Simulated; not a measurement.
# How the conductance of Zr/GaN/NbN changes with thickness, part 3 of 3

Wanted: T(E), the conductance and its decay constant for Zr/GaN/NbN. The lower electrode is Zr hcp(0001), the upper one NbN rock salt(111); the barrier is GaN wurtzite(0001) (whole bilayers). In the first transport cell, after relaxation, the nearest pair of electrode and barrier is Zr–N at 2.13 Å, along the normal, at the lower face and Nb–Ga at 2.89 Å, at a slant, at the upper one. All share a net of side 3.23 Å, which strains the lower electrode by +0.0 %, the upper one by +3.4 % and the barrier by +0.3 %, against typed lattice constants near PBE's. The first steps treat the bulk electrodes alone.

PBE DFT, plane waves, PAW files (the session's first sound run).

So far, transmission at the Fermi level (a spin, zone mean): step 5 (transmission over a wide range of energy) 0.00364; step 6 (30 atoms, atomic planes in the barrier 4, gap between the …) 0.0476. Also channels of the lower lead: step 5 0.778.

### Step 7. Conductance on a fine mesh, 34 atoms

System of this step: Zr/GaN/NbN. The cell holds 34 atoms: 11 Zr, 11 N, 4 Ga and 8 Nb. Cell: a = 3.230 Å, b = 3.230 Å, c = 70.091 Å, α = 90.0°, β = 90.0°, γ = 120.0°. Regions: left electrode, 11 atoms (11 Zr); barrier, 8 atoms (4 N and 4 Ga); right electrode, 15 atoms (8 Nb and 7 N). Vacuum lies along c.

Barrier layers are added or taken out in the middle, and the relaxed faces stay.

File input.yaml:

```yaml
crystal:
  lattice:
    - [3.23, 0.0, 0.0]
    - [-1.615, 2.7972620542, 0.0]
    - [0.0, 0.0, 70.0912478973]
  atoms:
    - { symbol: Zr, position: [0.33333333, 0.66666667, 0.0998698156] }
    - { symbol: Zr, position: [0.0, 0.0, 0.1368102076] }
    - { symbol: Zr, position: [0.33333333, 0.66666667, 0.1737505997] }
    - { symbol: Zr, position: [0.0, 0.0, 0.2106909917] }
    - { symbol: Zr, position: [0.33333333, 0.66666667, 0.2476313838] }
    - { symbol: Zr, position: [0.0, 0.0, 0.2845717758] }
    - { symbol: Zr, position: [0.33333333, 0.66666667, 0.3215121679] }
    - { symbol: Zr, position: [0.0, 0.0, 0.3584525599] }
    - { symbol: Zr, position: [0.33333333, 0.66666667, 0.395392952] }
    - { symbol: Zr, position: [0.0, 0.0, 0.432333344] }
    - { symbol: Zr, position: [0.33333333, 0.66666667, 0.4712972271] }
    - { symbol: "N", position: [0.33333333, 0.66666667, 0.5016853297] }
    - { symbol: Ga, position: [0.66666667, 0.33333333, 0.5106125965] }
    - { symbol: "N", position: [0.66666667, 0.33333333, 0.5388480866] }
    - { symbol: Ga, position: [0.33333333, 0.66666667, 0.5479990678] }
    - { symbol: "N", position: [0.33333333, 0.66666667, 0.5761954312] }
    - { symbol: Ga, position: [0.66666667, 0.33333333, 0.5853701138] }
    - { symbol: "N", position: [0.66666667, 0.33333333, 0.6135386538] }
    - { symbol: Ga, position: [0.33333333, 0.66666667, 0.623549729] }
    - { symbol: Nb, position: [0.66666667, 0.33333333, 0.6550476375] }
    - { symbol: "N", position: [0.0, 0.0, 0.6719933751] }
    - { symbol: Nb, position: [0.33333333, 0.66666667, 0.6895423604] }
    - { symbol: "N", position: [0.66666667, 0.33333333, 0.7070913458] }
    - { symbol: Nb, position: [0.0, 0.0, 0.7246403311] }
    - { symbol: "N", position: [0.33333333, 0.66666667, 0.7421893164] }
    - { symbol: Nb, position: [0.66666667, 0.33333333, 0.7597383018] }
    - { symbol: "N", position: [0.0, 0.0, 0.7772872871] }
    - { symbol: Nb, position: [0.33333333, 0.66666667, 0.7948362724] }
    - { symbol: "N", position: [0.66666667, 0.33333333, 0.8123852578] }
    - { symbol: Nb, position: [0.0, 0.0, 0.8299342431] }
    - { symbol: "N", position: [0.33333333, 0.66666667, 0.8474832284] }
    - { symbol: Nb, position: [0.66666667, 0.33333333, 0.8650322138] }
    - { symbol: "N", position: [0.0, 0.0, 0.8825811991] }
    - { symbol: Nb, position: [0.33333333, 0.66666667, 0.9001301844] }
kpoints:
  mp_grid: { grid: [12, 12, 1] }
scf:
  occupations: { method: fermi_dirac, width: 0.1 }
  max_iter: 150
hamiltonian:
  xc: pbe
output:
  transmission:
    kmesh: [30, 30]
    e_range: [-0.26, 0.27]
    de: 0.0375
    leads: [[4, 6], [26, 28]]
```

Run with:

```bash
$ dft run input.yaml --threads 4 --pin off --max-ram 10240MiB --backend cpu --events-out ev --progress --plain --runs-dir out
```

Run time: 6.5 min. Hardware: 4 threads of Arm Neoverse V2, shared host; peak memory 3.7 GiB; 19 min of CPU time.

This step gave:

One spin. Table of transmission, zone mean by energy, zero at the Fermi level:

| energy (eV) | transmission, zone mean |
| --- | --- |
| -0.260 | 0.00834 |
| -0.223 | 0.00880 |
| -0.185 | 0.00761 |
| -0.147 | 0.00675 |
| -0.110 | 0.00566 |
| -0.072 | 0.00462 |
| -0.035 | 0.00377 |
| 0.003 | 0.00333 |
| 0.040 | 0.00343 |
| 0.077 | 0.00287 |
| 0.115 | 0.00245 |
| 0.152 | 0.00207 |
| 0.190 | 0.00253 |
| 0.228 | 0.00661 |
| 0.265 | 0.00219 |

One spin. Table of open channels, zone mean by energy, zero at the Fermi level:

| energy (eV) | lower lead | upper lead |
| --- | --- | --- |
| -0.260 | 0.443 | 1.91 |
| -0.223 | 0.463 | 1.91 |
| -0.185 | 0.45 | 1.91 |
| -0.147 | 0.527 | 1.87 |
| -0.110 | 0.533 | 1.81 |
| -0.072 | 0.607 | 1.82 |
| -0.035 | 0.667 | 1.82 |
| 0.003 | 0.671 | 1.88 |
| 0.040 | 0.74 | 1.86 |
| 0.077 | 0.847 | 1.92 |
| 0.115 | 0.947 | 1.88 |
| 0.152 | 1.07 | 1.90 |
| 0.190 | 1.19 | 1.94 |
| 0.228 | 1.3 | 1.98 |
| 0.265 | 1.33 | 2.01 |

Transmission over k1 and k2. At 0.0025 eV from the Fermi level.

Ten even steps from '0' (0.00 × 1e-2) to '9' (4.46 × 1e-2), each cell a mean:
```
000000001000000000001000001000
000000000000000000000000000000
000000000000000000001000000001
000000000000000000000000000000
000000000000000000000000000000
010000000000000000000010000000
000000000002442000000000000000
000000000057998540000000000000
000000000098766689200000000000
000000000088632258930000000000
000000000037730014771000000000
000000000005974113687000000000
000000000000497555789000000000
000000000000017788877000000000
010010000000000146641000000000
000000001000000000000000000001
000000000000000000000000000000
000000000000000000000000000000
010000000010000000000000000000
000000000000000000000000000000
000000000000000000000010000000
000000000000000000000000000000
```
Columns: k1 (b1) from -0.5 to 0.467; rows upwards: k2 (b2) from -0.5 to 0.467.

G = 3.0e12 S/m² (1/G = 0.328 Ω µm²), 0.071 times the step before of this kind. The largest error estimate is 68 %, from the leads' potential steps. In the worse lead the potential repeats within 69 meV, which the program flags as too much for a lead, so G carries that doubt.

### Step 8. Conductance on a fine mesh, atomic planes in the barrier 12, gap between the electrodes 18.11 Å

System of this step: Zr/GaN/NbN. The cell holds 38 atoms: 11 Zr, 13 N, 6 Ga and 8 Nb. Its edges and angles: a = 3.230 Å, b = 3.230 Å, c = 75.326 Å, α = 90.0°, β = 90.0°, γ = 120.0°. Regions: left electrode, 11 atoms (11 Zr); barrier, 12 atoms (6 N and 6 Ga); right electrode, 15 atoms (8 Nb and 7 N). Vacuum lies along c.

File input.yaml:

```yaml
crystal:
  lattice:
    - [3.23, 0.0, 0.0]
    - [-1.615, 2.7972620542, 0.0]
    - [0.0, 0.0, 75.3264029567]
  atoms:
    - { symbol: Zr, position: [0.33333333, 0.66666667, 0.0929289031] }
    - { symbol: Zr, position: [0.0, 0.0, 0.1273019526] }
    - { symbol: Zr, position: [0.33333333, 0.66666667, 0.1616750021] }
    - { symbol: Zr, position: [0.0, 0.0, 0.1960480516] }
    - { symbol: Zr, position: [0.33333333, 0.66666667, 0.2304211011] }
    - { symbol: Zr, position: [0.0, 0.0, 0.2647941505] }
    - { symbol: Zr, position: [0.33333333, 0.66666667, 0.2991672] }
    - { symbol: Zr, position: [0.0, 0.0, 0.3335402495] }
    - { symbol: Zr, position: [0.33333333, 0.66666667, 0.367913299] }
    - { symbol: Zr, position: [0.0, 0.0, 0.4022863485] }
    - { symbol: Zr, position: [0.33333333, 0.66666667, 0.4385422571] }
    - { symbol: "N", position: [0.33333333, 0.66666667, 0.4668183987] }
    - { symbol: Ga, position: [0.66666667, 0.33333333, 0.4751252241] }
    - { symbol: "N", position: [0.66666667, 0.33333333, 0.5013983588] }
    - { symbol: Ga, position: [0.33333333, 0.66666667, 0.5099133505] }
    - { symbol: "N", position: [0.33333333, 0.66666667, 0.5361500778] }
    - { symbol: Ga, position: [0.66666667, 0.33333333, 0.5446871236] }
    - { symbol: "N", position: [0.66666667, 0.33333333, 0.5708979613] }
    - { symbol: Ga, position: [0.33333333, 0.66666667, 0.5794129529] }
    - { symbol: "N", position: [0.33333333, 0.66666667, 0.6056496803] }
    - { symbol: Ga, position: [0.66666667, 0.33333333, 0.6141867261] }
    - { symbol: "N", position: [0.66666667, 0.33333333, 0.6403975637] }
    - { symbol: Ga, position: [0.33333333, 0.66666667, 0.6497128732] }
    - { symbol: Nb, position: [0.66666667, 0.33333333, 0.6790216896] }
    - { symbol: "N", position: [0.0, 0.0, 0.6947897051] }
    - { symbol: Nb, position: [0.33333333, 0.66666667, 0.711119043] }
    - { symbol: "N", position: [0.66666667, 0.33333333, 0.7274483808] }
    - { symbol: Nb, position: [0.0, 0.0, 0.7437777186] }
    - { symbol: "N", position: [0.33333333, 0.66666667, 0.7601070564] }
    - { symbol: Nb, position: [0.66666667, 0.33333333, 0.7764363943] }
    - { symbol: "N", position: [0.0, 0.0, 0.7927657321] }
    - { symbol: Nb, position: [0.33333333, 0.66666667, 0.8090950699] }
    - { symbol: "N", position: [0.66666667, 0.33333333, 0.8254244078] }
    - { symbol: Nb, position: [0.0, 0.0, 0.8417537456] }
    - { symbol: "N", position: [0.33333333, 0.66666667, 0.8580830834] }
    - { symbol: Nb, position: [0.66666667, 0.33333333, 0.8744124213] }
    - { symbol: "N", position: [0.0, 0.0, 0.8907417591] }
    - { symbol: Nb, position: [0.33333333, 0.66666667, 0.9070710969] }
kpoints:
  mp_grid: { grid: [12, 12, 1] }
scf:
  occupations: { method: fermi_dirac, width: 0.1 }
  max_iter: 150
hamiltonian:
  xc: pbe
output:
  transmission:
    kmesh: [30, 30]
    e_range: [-0.26, 0.27]
    de: 0.0375
    leads: [[4, 6], [30, 32]]
```

Elapsed: 7.9 min, on 4 threads; peak memory 4.3 GiB; 24 min of CPU time.

G = 2.5e11 S/m² (1/G = 4.01 Ω µm²), 0.082 times the step before of this kind. Apart from band edges and resonances, the largest error estimate is 19 %, from the leads' potential steps. For edges and narrow resonances that could lie between the energies solved the program puts 24 %, while dropping every other energy moves G by 1.1 %. In the worse lead the potential repeats within 28 meV, which the program flags as too much for a lead, so G carries that doubt.

### Step 9. The series together

Times are for 4 threads of Arm Neoverse V2, shared host. The runs compared:

| no. | gap between the electrodes (Å) | junction conductance (S/m²) | resistance-area product beyond the leads (Ω um²) | time | memory (GiB) |
| --- | --- | --- | --- | --- | --- |
| 1 | 7.64 | 4.27e13 | 0.02225 | 5.4 min | 3.2 |
| 2 | 12.88 | 3.05e12 | 0.3270 | 6.5 min | 3.7 |
| 3 | 18.11 | 2.49e11 | 4.010 | 7.9 min | 4.3 |

The runs together. The transmission, zone mean by energy, zero at the Fermi level:

| energy (eV) | 7.64 | 12.88 | 18.11 |
| --- | --- | --- | --- |
| -0.260 | 0.0822 | 0.00834 | 3.1e-4 |
| -0.223 | 0.0823 | 0.00880 | 4.6e-4 |
| -0.185 | 0.0748 | 0.00761 | 3.9e-4 |
| -0.147 | 0.0720 | 0.00675 | 3.8e-4 |
| -0.110 | 0.0651 | 0.00566 | 3.6e-4 |
| -0.072 | 0.0566 | 0.00462 | 3.3e-4 |
| -0.035 | 0.0459 | 0.00377 | 3.0e-4 |
| 0.003 | 0.0476 | 0.00333 | 2.9e-4 |
| 0.040 | 0.0498 | 0.00343 | 2.8e-4 |
| 0.077 | 0.0577 | 0.00287 | 2.7e-4 |
| 0.115 | 0.0536 | 0.00245 | 2.3e-4 |
| 0.152 | 0.0616 | 0.00207 | 2.3e-4 |
| 0.190 | 0.0745 | 0.00253 | 2.3e-4 |
| 0.228 | 0.100 | 0.00661 | 2.6e-4 |
| 0.265 | 0.107 | 0.00219 | 2.6e-4 |

### Step 10. Decay with thickness

This step: Fit of the logarithm of the conductance against the barrier's thickness, from PBE DFT, plane waves, PAW files.

No new run: the logarithm is fitted against the thickness.

This step gave:

```yaml
decay_constant_of_the_conductance: 0.49 Å⁻¹
r_m_s_misfit_of_ln_g: 0.03
```

From the end points alone, β = ln(4.27e+13 / 2.49e+11) / 10.47 Å = 5.14 / 10.47 Å = 0.49 Å⁻¹. One end point carries an error estimate of 99 %; a factor of 2.0 on it would move β by 0.07 Å⁻¹.

### Step 11. A repeat with changed settings

This step: PBE DFT, plane waves, PAW files; ballistic transmission by layer matching between semi-infinite leads; changed: scf.algorithm = "direct_min".

System of this step: Zr/GaN/NbN. The cell holds 34 atoms: 11 Zr, 11 N, 4 Ga and 8 Nb. Cell: a = 3.230 Å, b = 3.230 Å, c = 70.091 Å, α = 90.0°, β = 90.0°, γ = 120.0°. Regions: left electrode, 11 atoms (11 Zr); barrier, 8 atoms (4 N and 4 Ga); right electrode, 15 atoms (8 Nb and 7 N). Vacuum lies along c.

It is meant to test whether the numerical route changes the result or only the time. Where the input is shown as a difference, that is against the step before, not the twin.

File input.yaml:

```yaml
crystal:
  lattice:
    - [3.23, 0.0, 0.0]
    - [-1.615, 2.7972620542, 0.0]
    - [0.0, 0.0, 70.0912478973]
  atoms:
    - { symbol: Zr, position: [0.33333333, 0.66666667, 0.0998698156] }
    - { symbol: Zr, position: [0.0, 0.0, 0.1368102076] }
    - { symbol: Zr, position: [0.33333333, 0.66666667, 0.1737505997] }
    - { symbol: Zr, position: [0.0, 0.0, 0.2106909917] }
    - { symbol: Zr, position: [0.33333333, 0.66666667, 0.2476313838] }
    - { symbol: Zr, position: [0.0, 0.0, 0.2845717758] }
    - { symbol: Zr, position: [0.33333333, 0.66666667, 0.3215121679] }
    - { symbol: Zr, position: [0.0, 0.0, 0.3584525599] }
    - { symbol: Zr, position: [0.33333333, 0.66666667, 0.395392952] }
    - { symbol: Zr, position: [0.0, 0.0, 0.432333344] }
    - { symbol: Zr, position: [0.33333333, 0.66666667, 0.4712972271] }
    - { symbol: "N", position: [0.33333333, 0.66666667, 0.5016853297] }
    - { symbol: Ga, position: [0.66666667, 0.33333333, 0.5106125965] }
    - { symbol: "N", position: [0.66666667, 0.33333333, 0.5388480866] }
    - { symbol: Ga, position: [0.33333333, 0.66666667, 0.5479990678] }
    - { symbol: "N", position: [0.33333333, 0.66666667, 0.5761954312] }
    - { symbol: Ga, position: [0.66666667, 0.33333333, 0.5853701138] }
    - { symbol: "N", position: [0.66666667, 0.33333333, 0.6135386538] }
    - { symbol: Ga, position: [0.33333333, 0.66666667, 0.623549729] }
    - { symbol: Nb, position: [0.66666667, 0.33333333, 0.6550476375] }
    - { symbol: "N", position: [0.0, 0.0, 0.6719933751] }
    - { symbol: Nb, position: [0.33333333, 0.66666667, 0.6895423604] }
    - { symbol: "N", position: [0.66666667, 0.33333333, 0.7070913458] }
    - { symbol: Nb, position: [0.0, 0.0, 0.7246403311] }
    - { symbol: "N", position: [0.33333333, 0.66666667, 0.7421893164] }
    - { symbol: Nb, position: [0.66666667, 0.33333333, 0.7597383018] }
    - { symbol: "N", position: [0.0, 0.0, 0.7772872871] }
    - { symbol: Nb, position: [0.33333333, 0.66666667, 0.7948362724] }
    - { symbol: "N", position: [0.66666667, 0.33333333, 0.8123852578] }
    - { symbol: Nb, position: [0.0, 0.0, 0.8299342431] }
    - { symbol: "N", position: [0.33333333, 0.66666667, 0.8474832284] }
    - { symbol: Nb, position: [0.66666667, 0.33333333, 0.8650322138] }
    - { symbol: "N", position: [0.0, 0.0, 0.8825811991] }
    - { symbol: Nb, position: [0.33333333, 0.66666667, 0.9001301844] }
kpoints:
  mp_grid: { grid: [12, 12, 1] }
scf:
  occupations: { method: fermi_dirac, width: 0.1 }
  max_iter: 150
  algorithm: direct_min
hamiltonian:
  xc: pbe
output:
  transmission:
    kmesh: [12, 12]
    e_range: [-3, 3]
    de: 0.1
    leads: [[4, 6], [26, 28]]
  dos: { projected: true, e_range: [-6, 5], de: 0.05 }
  write_potential: true
  write_density: true
  volumetric_format: npy
```

Run time: 34 min. Hardware: 4 threads; peak memory 7 GiB.

Residual by cycle:

cycle, log10 residual and a bar from the least value:
```
        1        2.1 #############################
        2        2.3 ##############################
        3        1.5 ###########################
        4       -0.7 ###################
        5       -0.8 ###################
        6       -2.5 #############
        7       -3.2 ##########
        8       -4.4 #####
        9       -4.1 #######
       10       -5.8 
       11       -5.9
```

The run was cut off at its time limit.

After 11 cycles the residual stands at 1.3e-6.

### Step 12. Results

| Item | Value |
| --- | --- |
| 1/G at 7.64 Å gap | 0.0234 Ω um² |
| 1/G at 18.1 Å gap | 4.01 Ω um² |
| decay constant β | 0.49 Å⁻¹ |

A fit of ln G against d gives β = 0.49 Å⁻¹, and step by step the slopes are 0.50 and 0.48 Å⁻¹. They agree within a fifth, so G falls as one exponential, by a factor of ten every 4.7 Å. At the Fermi level the layers of the barrier in the wide-window run (8 planes) hold from 0.012 to 0.15 states an eV and atom. A semilocal functional narrows gaps, which tends to make the decay too slow. For band edges and narrow resonances between the energies solved the program's estimate reaches 24 %, so such features can't be ruled out. The program's largest other error estimate on these conductances is 99 %, from the leads' potential steps, in the run that gave 4.3e13 S/m², so that value may be off by a large factor, and what is derived from it shares the doubt. In 3 of these 3 runs a lead's potential steps by more than 25 meV, which the program flags as too much. No spin-orbit coupling, phonons, disorder or image charges enter; the interfaces are ordered, one cell wide and lattice-matched by strain. Semilocal gaps are too small, which can bring a band edge of the barrier nearer to the Fermi level than it is.

[Logs are printed without paths, hosts, clocks, repeated set-up lines and the standing remarks that a program may print on its own settings, such as how far it seeks lower states.]

[Hosts, paths, dates, database ids (printed as entryN), source tags and the programs' standing remarks are cut or masked in the printed files.]
